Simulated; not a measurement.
# B on Ag(111): change of the work function, part 4 of 4

Wanted: Δφ(θ) for B/Ag(111), starting from the fcc site.

Plane-wave DFT, PBE, built-in PAW.

So far, work function, upper face (eV): step 2 (the clean slab) 4.47; step 3 (37 atoms, coverage 0.111 ML, cell 3x3) 4.73; step 4 (17 atoms, coverage 0.25 ML, cell 2x2) 5.02.

### Step 5. The covered slab, k-mesh 6×6×1, coverage 0.5 ML (continued)

The density of states has structure finer than the step of the table below, so its rows give means over 0.5 eV, whole bins alone (the curve runs from -8 to 1.98 eV). Peaks (eV: height): -4.81: 66.2, -4.75: 69.3, -4.51: 66.5, -4.36: 64.5, -4.27: 69.8, -3.70: 87.9, -3.10: 64.7.

Table of density of states by energy, zero at the Fermi level; means over each step:

energy (eV), density of states (states/eV a cell) and a bar:
```
     -7.5        0.0 
     -7.0        1.1 #
     -6.5       11.2 ######
     -6.0       35.4 ###################
     -5.5       47.2 #########################
     -5.0       40.1 ######################
     -4.5       55.6 ##############################
     -4.0       46.1 #########################
     -3.5       48.9 ##########################
     -3.0       38.8 #####################
     -2.5        5.8 ###
     -2.0        3.8 ##
     -1.5        5.0 ###
     -1.0        4.8 ###
     -0.5        5.6 ###
      0.0        7.1 ####
      0.5        6.5 ####
      1.0        5.7 ###
      1.5        7.5 ####
```

The relaxation took 5 steps and lowered the energy by 0.39 eV; the largest force on the free atoms ends at 0.0053 eV/Å.

The covered face has 5.14 eV, +0.67 eV against the clean one; the bare back face has moved by +0.06 eV, a measure of how thin the slab is.

### Step 6. Adsorbate added, k-mesh 12×12×1, coverage 1 ML

System of this step: Ag4B (B/Ag(111)). The cell holds 5 atoms: 4 Ag and 1 B. Cell: a = 2.892 Å, b = 2.892 Å, c = 26.827 Å, α = 90.0°, β = 90.0°, γ = 60.0°. Vacuum lies along c.

Another coverage, to see how the dipoles act on each other as their distance changes.

input.yaml

```yaml
crystal:
  lattice:
    - [2.8920667351, 0.0, 0.0]
    - [1.4460333675, 2.504603262, 0.0]
    - [0.0, 0.0, 26.8272091527]
  atoms:
    - { symbol: Ag, position: [0.0, 0.0, 0.3354802935] }
    - { symbol: Ag, position: [0.3333333333, 0.3333333333, 0.4235014733] }
    - { symbol: Ag, position: [0.6666666667, 0.6666666667, 0.5125409413] }
    - { symbol: Ag, position: [0.0, 0.0, 0.6024197734] }
    - { symbol: B, position: [0.3333333333, 0.3333333333, 0.6645197065] }
kpoints:
  mp_grid: { grid: [12, 12, 1] }
hamiltonian:
  xc: pbe
scf:
  occupations: { method: fermi_dirac, width: 0.1 }
  convergence: { dr2_threshold: 1.0e-08 }
efield:
  axis: 3
  dipole_correction: true
  ramp_position: 0.97
  ramp_width: 0.06
relax:
  f_tol: 0.02
  max_steps: 60
  constraints: [{ sites: [0, 1] }]
output:
  write_potential: true
  write_density: true
  volumetric_format: npy
```

Run with:

```bash
$ dft run input.yaml --threads 4 --pin off --max-ram 16384MiB --backend cpu --events-out ev --progress --plain --runs-dir out
```

Numbers of over 12 decimals in the logs are rounded to 6 here.

The log of the run:

```text
[...]
Crystal: 5 atoms, lattice volume = 194.322 Å³
Basis set: ecut = 420 eV, 3785 PW (Γ), exchange–correlation on 40×40×360 points (8 copies of the dense FFT grid, shifted against one another)
Bands: 48, of which v1, the nominal top of the filled ones, is band 40 counted from 1 (39 counted from 0)
Symmetry: 6 space group operations
[...]
F+E_penalty+E_count = -30514.17240458 eV   max|allowed force component| = 1.550e-2 eV/Å
  atoms:
[...]
- { symbol: Ag, position: [0.333333, 0.333333, 0.423501] }
    - { symbol: Ag, position: [0.666667, 0.666667, 0.513085] }
    - { symbol: Ag, position: [-1.480297366146217e-17, -1.327427185530108e-17, 0.604646] }
    - { symbol: B, position: [0.333333, 0.333333, 0.663772] }
[key lines of the parts left out:]
SCF converged after 9 iterations
Free energy (F): -30514.172405 eV
Fermi energy:    3.548156 eV
Dipole field:    D = -0.044718 V/Å  (p = -0.048023 e·Å, saw-weighted, corrected)
Work function:   Φ+ = 5.5914 eV   Φ− = 4.3917 eV
```

The job ended after 16 s (4 threads of Intel Xeon Platinum 8259CL at 2.50GHz (Skylake/Cascade Lake), shared host; peak memory 0.63 GiB; 58 s of CPU time).

Step by step:

| step | energy less that of the first step (eV) | largest force component (eV/Å) |
| --- | --- | --- |
| 1 | 0.0000 | 0.3018 |
| 2 | -0.0060 | 0.1452 |
| 3 | -0.0107 | 0.0155 |

The run keeps the 6 symmetry operations that it works with, so distortions that break them were not tested.

The atoms that moved most (Å):

| atom | dx | dy | dz | length |
| --- | --- | --- | --- | --- |
| Ag4 | 0.000 | 0.000 | 0.060 | 0.060 |
| B5 | 0.000 | 0.000 | -0.020 | 0.020 |
| Ag3 | 0.000 | 0.000 | 0.015 | 0.015 |

Final coordinates:

```
Ag B
1.0
     2.89207    0.00000    0.00000
     1.44603    2.50460    0.00000
     0.00000    0.00000   26.82721
Ag B
4 1
Cartesian
  0.0000 0.0000 9.0000
  1.4460 0.8349 11.3614
  2.8921 1.6697 13.7646
  0.0000 0.0000 16.2210
  1.4460 0.8349 17.8071
```

Running mean over 2.361 Å of the planar mean; the ramp of the sawtooth is left out. Table of electron's electrostatic potential energy less the Fermi level by z:

| z (Å) | electron's electrostatic potential energy less the Fermi level (eV) |
| --- | --- |
| 4 | 4.39 |
| 5 | 4.39 |
| 6 | 4.32 |
| 7 | 3.44 |
| 8 | -2.28 |
| 9 | -5.87 |
| 10 | -6.05 |
| 11 | -6.08 |
| 12 | -5.88 |
| 13 | -5.83 |
| 14 | -5.99 |
| 15 | -5.76 |
| 16 | -6.89 |
| 17 | -8.62 |
| 18 | -2.82 |
| 19 | 2.04 |
| 20 | 5.30 |
| 21 | 5.57 |
| 22 | 5.59 |
| 23 | 5.59 |

The relaxation took 3 steps and lowered the energy by 0.011 eV; the largest force on the free atoms ends at 0.015 eV/Å.

The covered face has 5.59 eV, +1.12 eV against the clean one; the bare back face has moved by -0.06 eV, a measure of how thin the slab is.

### Step 7. Work function against coverage

This step: plane-wave DFT, PBE, built-in PAW; work function against coverage.

The runs are now put side by side.

This step gave:

```
work function of the clean face     : 4.469 eV
largest change of the work function : 1.122 eV
```

The work function of the covered face by coverage:

| coverage (adsorbates/nm²) | work function of the covered face (eV) |
| --- | --- |
| 0.00 | 4.47 |
| 1.53 | 4.73 |
| 3.45 | 5.02 |
| 6.90 | 5.14 |
| 13.81 | 5.59 |

The dipole per adsorbate comes from the change of the cell's dipole. Coverage, by row:

| coverage (1/nm²) | coverage (ML) | work function (eV) | change (eV) | dipole per adsorbate, positive end outwards (debye) | mean height of the added atoms over the highest substrate atom (Å) |
| --- | --- | --- | --- | --- | --- |
| 1.534 | 0.1111 | 4.73 | 0.2606 | -0.388 | 1.174 |
| 3.451 | 0.25 | 5.024 | 0.5544 | -0.406 | 1.152 |
| 6.903 | 0.5 | 5.142 | 0.6725 | -0.236 | 1.336 |
| 13.81 | 1 | 5.591 | 1.122 | -0.227 | 1.586 |

### Step 8. What came out

```yaml
work_function_of_the_clean_face: 4.47 eV
work_function_at_0p11_ml: 4.73 eV
work_function_at_0p25_ml: 5.02 eV
work_function_at_0p5_ml: 5.14 eV
work_function_at_1_ml: 5.59 eV
dipole_per_adsorbate_at_0p11_ml_positive_end_outwards: -0.39 D
```

**Reading.** B raises the work function of Ag(111) at the lowest coverage, by 0.26 eV: the adsorbate layer has its negative end outwards. The dipole per adsorbate falls from 0.39 to 0.23 D as the layer fills. Neighbouring dipoles depolarise each other, and heights and bonding change with coverage too. The slab has 4 layers, at the tabulated experimental lattice constant, one starting site was run, and quantum-size effects of a slab this thin can reach one or two tenths of an eV.

[Logs are printed without paths, hosts, clocks, repeated set-up lines and the standing remarks that a program may print on its own settings, such as how far it seeks lower states.]

[Hosts, paths, dates, database ids (printed as entryN), source tags and the programs' standing remarks are cut or masked in the printed files.]

[Maps of the electrostatic potential energy from the program leave out the sawtooth potential of an applied field or a dipole correction, so their vacuum need not be flat; planar profiles and work functions include it.]
